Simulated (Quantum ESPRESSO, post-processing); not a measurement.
# GaN/AlN(110) interfaces: a series in the in-plane cubic lattice constant, part 2 of 3

Aim: how the results for GaN/AlN(110) interfaces change with the in-plane cubic lattice constant.

Quantum ESPRESSO 7.5; plane-wave DFT, LDA, GBRV ultrasoft pseudopotentials.

So far. Step 11 (Variable-cell relaxation, 4.296 Å):  The last row is no step: it is a fresh SCF in the final cell with a new plane-wave basis, +0 meV from the row before.

## 13. Relaxing cell and ions, 4.296 Å

System of this step: AlN, held at a = 4.296 Å in the (110) plane. Symmetry: Imm2, No. 44, orthorhombic system. The conventional cell has a = 3.038 Å, b = 3.072 Å, c = 4.296 Å, α = 90.00°, β = 90.00°, γ = 90.00°. Al has 4 N at 1.86 to 1.87 Å nearest. Nearest to N lie 4 Al at 1.86 to 1.87 Å. Farther neighbours and most contacts between anions are not listed.

m1.relax.in

```
&control
  prefix = 'm1.relax'
  outdir = './out'
  pseudo_dir = './pseudo'
  nstep = 70
  forc_conv_thr = 0.0004
  calculation = 'vc-relax'
/
&system
  ibrav = 0
  nat = 4
  ntyp = 2
  ecutwfc = 48
  ecutrho = 240
  occupations = 'smearing'
  smearing = 'fd'
  degauss = 0.002
/
&electrons
  conv_thr = 1e-09
  mixing_beta = 0.4
  electron_maxstep = 120
/
&ions
/
&cell
  cell_dofree = 'z'
  press_conv_thr = 0.4
/
ATOMIC_SPECIES
  Al  26.9815  al_lda_v1.uspp.F.UPF
  N   14.0070  n_lda_v1.2.uspp.F.UPF
CELL_PARAMETERS angstrom
  4.29600000000000 0.00000000000000 0.00000000000000
  0.00000000000000 3.03773073197741 0.00000000000000
  0.00000000000000 0.00000000000000 3.07175331617556
ATOMIC_POSITIONS crystal
  Al  0.000000000000 0.000000000000 0.000000000000
  N   0.250000000000 0.500000000000 0.000000000000
  Al  0.500000000000 0.500000000000 0.500000000000
  N   0.750000000000 0.000000000000 0.500000000000
K_POINTS automatic
  3 4 4 0 0 0
```

On the command line:

```console
OMP_NUM_THREADS=1 mpirun -n 4 pw.x -nk 2 -in m1.relax.in > m1.relax.out
```

It took 10 s on 4 MPI ranks of Intel Xeon at 2.70GHz, shared host; peak memory 0.24 GiB; 38 s of CPU time.

Step by step:

| step | energy less that of the first step (eV) | largest force (eV/Å) | volume (Å³) |
| --- | --- | --- | --- |
| 1 | 0.0000 | 0.1211 | 40.09 |
| 2 | -0.0032 | 0.0890 | 40.28 |
| 3 | -0.0043 | 0.0103 | 40.40 |
| 4 | -0.0043 | 0.0009 | 40.40 |
| 5 | -0.0045 | 0.0009 | 40.40 |

| cell as run | before | after | change |
| --- | --- | --- | --- |
| a (Å) | 4.296 | 4.296 | +0.0 % |
| b (Å) | 3.038 | 3.038 | +0.0 % |
| c (Å) | 3.072 | 3.096 | +0.8 % |
| volume (Å³/atom) | 10.02 | 10.10 | +0.8 % |

 The last row is no step: it is a fresh SCF in the final cell with a new plane-wave basis, -0 meV from the row before.

This step gave:

* free energy: -735.2113 eV
* Fermi energy: 9.082 eV

## 14. Ground state, 4.296 Å

m1.bulk.in

```
&control
  prefix = 'm1.bulk'
  outdir = './out'
  pseudo_dir = './pseudo'
  calculation = 'scf'
  tprnfor = .true.
/
&system
  ibrav = 0
  nat = 4
  ntyp = 2
  ecutwfc = 40
  ecutrho = 200
  occupations = 'smearing'
  smearing = 'fd'
  degauss = 0.002
  nbnd = 12
/
&electrons
  conv_thr = 1e-09
  mixing_beta = 0.4
  electron_maxstep = 120
/
ATOMIC_SPECIES
  Al  26.9815  al_lda_v1.uspp.F.UPF
  N   14.0070  n_lda_v1.2.uspp.F.UPF
CELL_PARAMETERS angstrom
  4.29600000000000 0.00000000000000 0.00000000000000
  0.00000000000000 3.03773073200000 0.00000000000000
  0.00000000000000 0.00000000000000 3.09603589500000
ATOMIC_POSITIONS crystal
  Al  -0.001459785500 0.000000000000 0.000000000000
  N   0.251460088600 0.500000000000 0.000000000000
  Al  0.498540002400 0.500000000000 0.500000000000
  N   0.751459694500 0.000000000000 0.500000000000
K_POINTS automatic
  6 8 8 0 0 0
```

On the command line:

```console
OMP_NUM_THREADS=1 mpirun -n 4 pw.x -nk 4 -in m1.bulk.in > m1.bulk.out
```

It took 7.7 s on 4 MPI ranks; peak memory 0.25 GiB; 29 s of CPU time.

Read from the output:

```
free energy                          : -735.2338 eV
Fermi energy                         : 9.115 eV
valence top, on the run's zero       : 7.071 eV
conduction bottom, on the run's zero : 10.19 eV
gap by band count                    : 3.117 eV
```

## 15. Self-consistent run, 4.296 Å

System of this step: GaN/AlN(110) superlattice, 6 + 6 layers, a = 4.296 Å in the plane. The cell holds 24 atoms: 6 Ga, 12 N and 6 Al. Cell: a = 4.296 Å, b = 3.038 Å, c = 18.982 Å, α = 90.0°, β = 90.0°, γ = 90.0°. The structure's axis is c.

m1.scf.in

```
&control
  prefix = 'm1.scf'
  outdir = './out'
  pseudo_dir = './pseudo'
  calculation = 'scf'
  tprnfor = .true.
/
&system
  ibrav = 0
  nat = 24
  ntyp = 3
  ecutwfc = 40
  ecutrho = 200
  occupations = 'smearing'
  smearing = 'fd'
  degauss = 0.002
/
&electrons
  conv_thr = 1e-08
  mixing_beta = 0.4
  electron_maxstep = 160
  mixing_mode = 'TF'
  mixing_ndim = 12
/
ATOMIC_SPECIES
  Ga  69.7230  ga_lda_v1.4.uspp.F.UPF
  N   14.0070  n_lda_v1.2.uspp.F.UPF
  Al  26.9815  al_lda_v1.uspp.F.UPF
CELL_PARAMETERS angstrom
  4.29600000000000 0.00000000000000 0.00000000000000
  0.00000000000000 3.03773073200000 0.00000000000000
  0.00000000000000 0.00000000000000 18.98189408700000
ATOMIC_POSITIONS crystal
  Ga  -0.005871192900 0.000000000000 0.000000000000
  N   0.255871393400 0.500000000000 0.000000000000
  Ga  0.494128505900 0.500000000000 0.085114323133
  N   0.755871293600 0.000000000000 0.085114323133
  Ga  -0.005871192900 0.000000000000 0.170228646266
  N   0.255871393400 0.500000000000 0.170228646266
  Ga  0.494128505900 0.500000000000 0.255342969399
  N   0.755871293600 0.000000000000 0.255342969399
  Ga  -0.005871192900 0.000000000000 0.340457292533
  N   0.255871393400 0.500000000000 0.340457292533
  Ga  0.494128505900 0.500000000000 0.425571615666
  N   0.755871293600 0.000000000000 0.425571615666
  Al  -0.001459785500 0.000000000000 0.510685938799
  N   0.251460088600 0.500000000000 0.510685938799
  Al  0.498540002400 0.500000000000 0.592238282332
  N   0.751459694500 0.000000000000 0.592238282332
  Al  -0.001459785500 0.000000000000 0.673790625866
  N   0.251460088600 0.500000000000 0.673790625866
  Al  0.498540002400 0.500000000000 0.755342969399
  N   0.751459694500 0.000000000000 0.755342969399
  Al  -0.001459785500 0.000000000000 0.836895312933
  N   0.251460088600 0.500000000000 0.836895312933
  Al  0.498540002400 0.500000000000 0.918447656466
  N   0.751459694500 0.000000000000 0.918447656466
K_POINTS automatic
  4 6 1 0 0 0
```

On the command line:

```console
OMP_NUM_THREADS=1 mpirun -n 4 pw.x -nk 2 -in m1.scf.in > m1.scf.out
```

Run time: 4 min. Hardware: 4 MPI ranks; peak memory 0.74 GiB; 16 min of CPU time.

Numbers from this step:

- free energy: -37733.4109 eV
- Fermi energy: 11.51 eV

## 16. The line-up

Read from the output:

- mean potential in the stack, first crystal: 3.375 eV
- valence top over the bulk's mean potential, first crystal: 6.865 eV
- conduction bottom over the bulk's mean potential, first crystal: 8.863 eV
- slope of the running mean in the stack, first crystal: 8.82e-4 eV/Å
- period along the stack, first crystal: 3.231 Å
- mean potential in the stack, second crystal: 3.327 eV
- valence top over the bulk's mean potential, second crystal: 5.652 eV
- conduction bottom over the bulk's mean potential, second crystal: 8.769 eV
- slope of the running mean in the stack, second crystal: -0.001592 eV/Å
- period along the stack, second crystal: 3.096 Å

## 17. Variable-cell relaxation, 4.473 Å

System of this step: GaN, held at a = 4.473 Å in the (110) plane. It takes space group F-43m (No. 216, cubic). Conventional cell: a = 4.473 Å, b = 4.473 Å, c = 4.473 Å, α = 90.00°, β = 90.00°, γ = 90.00°. Nearest to Ga lie 4 N at 1.94 Å. Nearest to N lie 4 Ga at 1.94 Å. Farther neighbours and most contacts between anions are not listed.

m6.first.relax.in

```
&control
  prefix = 'm6.first.relax'
  outdir = './out'
  pseudo_dir = './pseudo'
  nstep = 70
  forc_conv_thr = 0.0004
  calculation = 'vc-relax'
/
&system
  ibrav = 0
  nat = 4
  ntyp = 2
  ecutwfc = 48
  ecutrho = 240
  occupations = 'smearing'
  smearing = 'fd'
  degauss = 0.002
/
&electrons
  conv_thr = 1e-09
  mixing_beta = 0.4
  electron_maxstep = 120
/
&ions
/
&cell
  cell_dofree = 'z'
  press_conv_thr = 0.4
/
ATOMIC_SPECIES
  Ga  69.7230  ga_lda_v1.4.uspp.F.UPF
  N   14.0070  n_lda_v1.2.uspp.F.UPF
CELL_PARAMETERS angstrom
  4.47300000000000 0.00000000000000 0.00000000000000
  0.00000000000000 3.16288863224743 0.00000000000000
  0.00000000000000 0.00000000000000 3.16352120997388
ATOMIC_POSITIONS crystal
  Ga  0.000000000000 0.000000000000 0.000000000000
  N   0.250000000000 0.500000000000 0.000000000000
  Ga  0.500000000000 0.500000000000 0.500000000000
  N   0.750000000000 0.000000000000 0.500000000000
K_POINTS automatic
  3 4 4 0 0 0
```

On the command line:

```console
OMP_NUM_THREADS=1 mpirun -n 4 pw.x -nk 2 -in m6.first.relax.in > m6.first.relax.out
```

Elapsed: 30 s, on 4 MPI ranks; peak memory 0.31 GiB; 2 min of CPU time.

The steps of the relaxation:

| step | energy less that of the first step (eV) | largest force (eV/Å) | volume (Å³) |
| --- | --- | --- | --- |
| 1 | 0.0000 | 0.0020 | 44.76 |
| 2 | -0.0011 | 0.0276 | 44.61 |
| 3 | -0.0013 | 0.0210 | 44.55 |
| 4 | -0.0013 | 0.0072 | 44.53 |
| 5 | -0.0013 | 0.0005 | 44.53 |
| 6 | -0.0005 | 0.0004 | 44.53 |

| cell as run | before | after | change |
| --- | --- | --- | --- |
| a (Å) | 4.473 | 4.473 | +0.0 % |
| b (Å) | 3.163 | 3.163 | -0.0 % |
| c (Å) | 3.164 | 3.148 | -0.5 % |
| volume (Å³/atom) | 11.19 | 11.13 | -0.5 % |

Final coordinates:

```cif
data_structure
_symmetry_space_group_name_H-M 'P 1'
_symmetry_Int_Tables_number 1
_cell_length_a 4.4730
_cell_length_b 3.1629
_cell_length_c 3.1478
_cell_angle_alpha 90.000
_cell_angle_beta 90.000
_cell_angle_gamma 90.000
_cell_volume 44.53
loop_
_atom_site_label
_atom_site_type_symbol
_atom_site_fract_x
_atom_site_fract_y
_atom_site_fract_z
_atom_site_occupancy
Ga1 Ga 0.00036 0.00000 0.00000 1
N2 N 0.24964 0.50000 0.00000 1
Ga3 Ga 0.50036 0.50000 0.50000 1
N4 N 0.74964 0.00000 0.50000 1
```

 The last row is no step: it is a fresh SCF in the final cell with a new plane-wave basis, +1 meV from the row before.

Numbers from this step:

- free energy: -11842.7835 eV
- Fermi energy: 12.29 eV

## 18. SCF with pw.x, 4.473 Å

m6.first.bulk.in

```
&control
  prefix = 'm6.first.bulk'
  outdir = './out'
  pseudo_dir = './pseudo'
  calculation = 'scf'
  tprnfor = .true.
/
&system
  ibrav = 0
  nat = 4
  ntyp = 2
  ecutwfc = 40
  ecutrho = 200
  occupations = 'smearing'
  smearing = 'fd'
  degauss = 0.002
  nbnd = 28
/
&electrons
  conv_thr = 1e-09
  mixing_beta = 0.4
  electron_maxstep = 120
/
ATOMIC_SPECIES
  Ga  69.7230  ga_lda_v1.4.uspp.F.UPF
  N   14.0070  n_lda_v1.2.uspp.F.UPF
CELL_PARAMETERS angstrom
  4.47300000000000 0.00000000000000 0.00000000000000
  0.00000000000000 3.16288863200000 0.00000000000000
  0.00000000000000 0.00000000000000 3.14778957600000
ATOMIC_POSITIONS crystal
  Ga  0.000362988900 0.000000000000 0.000000000000
  N   0.249636577900 0.500000000000 0.000000000000
  Ga  0.500362985900 0.500000000000 0.500000000000
  N   0.749637447400 0.000000000000 0.500000000000
K_POINTS automatic
  6 8 8 0 0 0
```

On the command line:

```console
OMP_NUM_THREADS=1 mpirun -n 4 pw.x -nk 4 -in m6.first.bulk.in > m6.first.bulk.out
```

The job ended after 18 s (4 MPI ranks; peak memory 0.32 GiB; 62 s of CPU time).

This step gave:

```
free energy                          : -11842.7603 eV
Fermi energy                         : 11.82 eV
valence top, on the run's zero       : 10.95 eV
conduction bottom, on the run's zero : 12.85 eV
gap by band count                    : 1.897 eV
```

## 19. Relaxing cell and ions, 4.473 Å

System of this step: AlN, held at a = 4.473 Å in the (110) plane. It takes space group Imm2 (No. 44, orthorhombic). Conventional cell: a = 2.997 Å, b = 3.163 Å, c = 4.473 Å, α = 90.00°, β = 90.00°, γ = 90.00°. Al has 4 N at 1.87 to 1.94 Å nearest. Nearest to N lie 4 Al at 1.87 to 1.94 Å. Farther neighbours and most contacts between anions are not listed.

m6.relax.in

```
&control
  prefix = 'm6.relax'
  outdir = './out'
  pseudo_dir = './pseudo'
  nstep = 70
  forc_conv_thr = 0.0004
  calculation = 'vc-relax'
/
&system
  ibrav = 0
  nat = 4
  ntyp = 2
  ecutwfc = 48
  ecutrho = 240
  occupations = 'smearing'
  smearing = 'fd'
  degauss = 0.002
/
&electrons
  conv_thr = 1e-09
  mixing_beta = 0.4
  electron_maxstep = 120
/
&ions
/
&cell
  cell_dofree = 'z'
  press_conv_thr = 0.4
/
ATOMIC_SPECIES
  Al  26.9815  al_lda_v1.uspp.F.UPF
  N   14.0070  n_lda_v1.2.uspp.F.UPF
CELL_PARAMETERS angstrom
  4.47300000000000 0.00000000000000 0.00000000000000
  0.00000000000000 3.16288863224743 0.00000000000000
  0.00000000000000 0.00000000000000 2.99715326791766
ATOMIC_POSITIONS crystal
  Al  0.000000000000 0.000000000000 0.000000000000
  N   0.250000000000 0.500000000000 0.000000000000
  Al  0.500000000000 0.500000000000 0.500000000000
  N   0.750000000000 0.000000000000 0.500000000000
K_POINTS automatic
  3 4 4 0 0 0
```

On the command line:

```console
OMP_NUM_THREADS=1 mpirun -n 4 pw.x -nk 2 -in m6.relax.in > m6.relax.out
```

Run time: 13 s. Hardware: 4 MPI ranks; peak memory 0.25 GiB; 49 s of CPU time.

Step by step:

| step | energy less that of the first step (eV) | largest force (eV/Å) | volume (Å³) |
| --- | --- | --- | --- |
| 1 | 0.0000 | 0.4133 | 42.40 |
| 2 | -0.0219 | 0.0554 | 42.96 |
| 3 | -0.0221 | 0.0149 | 43.00 |
| 4 | -0.0221 | 0.0039 | 42.99 |
| 5 | -0.0221 | 0.0004 | 42.98 |
| 6 | -0.0225 | 0.0005 | 42.98 |

| cell as run | before | after | change |
| --- | --- | --- | --- |
| a (Å) | 4.473 | 4.473 | +0.0 % |
| b (Å) | 3.163 | 3.163 | -0.0 % |
| c (Å) | 2.997 | 3.038 | +1.4 % |
| volume (Å³/atom) | 10.60 | 10.75 | +1.4 % |

The atoms that moved most (Å, as changes of fractional coordinates times the final cell):

| atom | dx | dy | dz | length |
| --- | --- | --- | --- | --- |
| Al1 | 0.010 | 0.000 | 0.000 | 0.010 |
| N2 | -0.010 | 0.000 | 0.000 | 0.010 |
| N4 | -0.010 | 0.000 | 0.000 | 0.010 |
| Al3 | 0.010 | 0.000 | 0.000 | 0.010 |

The relaxed structure:

```xyz
4
Lattice="4.4730 0.0000 0.0000 0.0000 3.1629 0.0000 0.0000 0.0000 3.0383" Properties=species:S:1:pos:R:3 pbc="T T T"
Al    0.0104    0.0000    0.0000
N     1.1078    1.5814    0.0000
Al    2.2469    1.5814    1.5192
N     3.3443    0.0000    1.5192
```

 The last row is no step: it is a fresh SCF in the final cell with a new plane-wave basis, -0 meV from the row before.

Numbers from this step:

| Property | Result |
| --- | --- |
| free energy | -735.1304 eV |
| Fermi energy | 7.286 eV |

## 20. SCF with pw.x, 4.473 Å

m6.bulk.in

```
&control
  prefix = 'm6.bulk'
  outdir = './out'
  pseudo_dir = './pseudo'
  calculation = 'scf'
  tprnfor = .true.
/
&system
  ibrav = 0
  nat = 4
  ntyp = 2
  ecutwfc = 40
  ecutrho = 200
  occupations = 'smearing'
  smearing = 'fd'
  degauss = 0.002
  nbnd = 12
/
&electrons
  conv_thr = 1e-09
  mixing_beta = 0.4
  electron_maxstep = 120
/
ATOMIC_SPECIES
  Al  26.9815  al_lda_v1.uspp.F.UPF
  N   14.0070  n_lda_v1.2.uspp.F.UPF
CELL_PARAMETERS angstrom
  4.47300000000000 0.00000000000000 0.00000000000000
  0.00000000000000 3.16288863200000 0.00000000000000
  0.00000000000000 0.00000000000000 3.03830757400000
ATOMIC_POSITIONS crystal
  Al  0.002329214500 0.000000000000 0.000000000000
  N   0.247670835400 0.500000000000 0.000000000000
  Al  0.502328891800 0.500000000000 0.500000000000
  N   0.747671058300 0.000000000000 0.500000000000
K_POINTS automatic
  6 8 8 0 0 0
```

On the command line:

```console
OMP_NUM_THREADS=1 mpirun -n 4 pw.x -nk 4 -in m6.bulk.in > m6.bulk.out
```

Wall time 10 s (4 MPI ranks); peak memory 0.25 GiB.

This step gave:

* free energy: -735.1561 eV
* Fermi energy: 8.146 eV
* valence top, on the run's zero: 6.555 eV
* conduction bottom, on the run's zero: 9.524 eV
* gap by band count: 2.969 eV

## 21. Self-consistent run, 4.473 Å

System of this step: GaN/AlN(110) superlattice, 6 + 6 layers, a = 4.473 Å in the plane. The cell holds 24 atoms: 6 Ga, 12 N and 6 Al. Cell: a = 4.473 Å, b = 3.163 Å, c = 18.558 Å, α = 90.0°, β = 90.0°, γ = 90.0°. The structure's axis is c.

m6.scf.in

```
&control
  prefix = 'm6.scf'
  outdir = './out'
  pseudo_dir = './pseudo'
  calculation = 'scf'
  tprnfor = .true.
/
&system
  ibrav = 0
  nat = 24
  ntyp = 3
  ecutwfc = 40
  ecutrho = 200
  occupations = 'smearing'
  smearing = 'fd'
  degauss = 0.002
/
&electrons
  conv_thr = 1e-08
  mixing_beta = 0.4
  electron_maxstep = 160
  mixing_mode = 'TF'
  mixing_ndim = 12
/
ATOMIC_SPECIES
  Ga  69.7230  ga_lda_v1.4.uspp.F.UPF
  N   14.0070  n_lda_v1.2.uspp.F.UPF
  Al  26.9815  al_lda_v1.uspp.F.UPF
CELL_PARAMETERS angstrom
  4.47300000000000 0.00000000000000 0.00000000000000
  0.00000000000000 3.16288863200000 0.00000000000000
  0.00000000000000 0.00000000000000 18.55829145000000
ATOMIC_POSITIONS crystal
  Ga  0.000362988900 0.000000000000 0.000000000000
  N   0.249636577900 0.500000000000 0.000000000000
  Ga  0.500362985900 0.500000000000 0.084808172791
  N   0.749637447400 0.000000000000 0.084808172791
  Ga  0.000362988900 0.000000000000 0.169616345582
  N   0.249636577900 0.500000000000 0.169616345582
  Ga  0.500362985900 0.500000000000 0.254424518373
  N   0.749637447400 0.000000000000 0.254424518373
  Ga  0.000362988900 0.000000000000 0.339232691165
  N   0.249636577900 0.500000000000 0.339232691165
  Ga  0.500362985900 0.500000000000 0.424040863956
  N   0.749637447400 0.000000000000 0.424040863956
  Al  0.002329214500 0.000000000000 0.508849036747
  N   0.247670835400 0.500000000000 0.508849036747
  Al  0.502328891800 0.500000000000 0.590707530622
  N   0.747671058300 0.000000000000 0.590707530622
  Al  0.002329214500 0.000000000000 0.672566024498
  N   0.247670835400 0.500000000000 0.672566024498
  Al  0.502328891800 0.500000000000 0.754424518373
  N   0.747671058300 0.000000000000 0.754424518373
  Al  0.002329214500 0.000000000000 0.836283012249
  N   0.247670835400 0.500000000000 0.836283012249
  Al  0.502328891800 0.500000000000 0.918141506124
  N   0.747671058300 0.000000000000 0.918141506124
K_POINTS automatic
  4 6 1 0 0 0
```

On the command line:

```console
OMP_NUM_THREADS=1 mpirun -n 4 pw.x -nk 2 -in m6.scf.in > m6.scf.out
```

It took 3.8 min on 4 MPI ranks; peak memory 0.81 GiB.

Read from the output:

* free energy: -37733.7001 eV
* Fermi energy: 10.27 eV

## 22. The line-up

This step gave:

```
mean potential in the stack, first crystal                       : 3.163 eV
valence top over the bulk's mean potential, first crystal        : 6.023 eV
conduction bottom over the bulk's mean potential, first crystal  : 7.920 eV
slope of the running mean in the stack, first crystal            : 0.001075 eV/Å
period along the stack, first crystal                            : 3.148 Å
mean potential in the stack, second crystal                      : 3.160 eV
valence top over the bulk's mean potential, second crystal       : 5.221 eV
conduction bottom over the bulk's mean potential, second crystal : 8.190 eV
slope of the running mean in the stack, second crystal           : -0.001352 eV/Å
period along the stack, second crystal                           : 3.038 Å
```

## 23. Variable-cell relaxation, 4.508 Å

System of this step: GaN, held at a = 4.508 Å in the (110) plane. It takes space group Imm2 (No. 44, orthorhombic). The conventional cell has a = 3.149 Å, b = 3.188 Å, c = 4.508 Å, α = 90.00°, β = 90.00°, γ = 90.00°. Nearest to Ga lie 4 N at 1.94 to 1.95 Å. Nearest to N lie 4 Ga at 1.94 to 1.95 Å. Farther neighbours and most contacts between anions are not listed.

m7.first.relax.in

```
&control
  prefix = 'm7.first.relax'
  outdir = './out'
  pseudo_dir = './pseudo'
  nstep = 70
  forc_conv_thr = 0.0004
  calculation = 'vc-relax'
/
&system
  ibrav = 0
  nat = 4
  ntyp = 2
  ecutwfc = 48
  ecutrho = 240
  occupations = 'smearing'
  smearing = 'fd'
  degauss = 0.002
/
&electrons
  conv_thr = 1e-09
  mixing_beta = 0.4
  electron_maxstep = 120
/
&ions
/
&cell
  cell_dofree = 'z'
  press_conv_thr = 0.4
/
ATOMIC_SPECIES
  Ga  69.7230  ga_lda_v1.4.uspp.F.UPF
  N   14.0070  n_lda_v1.2.uspp.F.UPF
CELL_PARAMETERS angstrom
  4.50800000000000 0.00000000000000 0.00000000000000
  0.00000000000000 3.18763736958896 0.00000000000000
  0.00000000000000 0.00000000000000 3.14874819367997
ATOMIC_POSITIONS crystal
  Ga  0.000000000000 0.000000000000 0.000000000000
  N   0.250000000000 0.500000000000 0.000000000000
  Ga  0.500000000000 0.500000000000 0.500000000000
  N   0.750000000000 0.000000000000 0.500000000000
K_POINTS automatic
  3 4 4 0 0 0
```

On the command line:

```console
OMP_NUM_THREADS=1 mpirun -n 4 pw.x -nk 2 -in m7.first.relax.in > m7.first.relax.out
```

Elapsed: 22 s, on 4 MPI ranks; peak memory 0.31 GiB; 87 s of CPU time.

Relaxation path:

| step | energy less that of the first step (eV) | largest force (eV/Å) | volume (Å³) |
| --- | --- | --- | --- |
| 1 | 0.0000 | 0.0978 | 45.25 |
| 2 | -0.0012 | 0.0656 | 45.15 |
| 3 | -0.0018 | 0.0113 | 45.04 |
| 4 | -0.0019 | 0.0008 | 45.04 |
| 5 | -0.0012 | 0.0007 | 45.04 |

| cell as run | before | after | change |
| --- | --- | --- | --- |
| a (Å) | 4.508 | 4.508 | +0.0 % |
| b (Å) | 3.188 | 3.188 | +0.0 % |
| c (Å) | 3.149 | 3.134 | -0.5 % |
| volume (Å³/atom) | 11.31 | 11.26 | -0.5 % |

The relaxed structure:

```cif
data_structure
_symmetry_space_group_name_H-M 'P 1'
_symmetry_Int_Tables_number 1
_cell_length_a 4.5080
_cell_length_b 3.1876
_cell_length_c 3.1342
_cell_angle_alpha 90.000
_cell_angle_beta 90.000
_cell_angle_gamma 90.000
_cell_volume 45.04
loop_
_atom_site_label
_atom_site_type_symbol
_atom_site_fract_x
_atom_site_fract_y
_atom_site_fract_z
_atom_site_occupancy
Ga1 Ga 0.00122 0.00000 0.00000 1
N2 N 0.24877 0.50000 0.00000 1
Ga3 Ga 0.50123 0.50000 0.50000 1
N4 N 0.74878 0.00000 0.50000 1
```

 The last row is no step: it is a fresh SCF in the final cell with a new plane-wave basis, +1 meV from the row before.

Numbers from this step:

```
free energy  : -11842.7715 eV
Fermi energy : 12.04 eV
```

(Part 2 of 3 ends here.)

[Logs are printed without paths, hosts, clocks, repeated set-up lines and the standing remarks that a program may print on its own settings, such as how far it seeks lower states.]

[Hosts, paths, dates, database ids (printed as entryN), source tags and the programs' standing remarks are cut or masked in the printed files.]

[Maps of the electrostatic potential energy from the unnamed code leave out the sawtooth potential of an applied field or a dipole correction, so their vacuum need not be flat; planar profiles and work functions include it.]
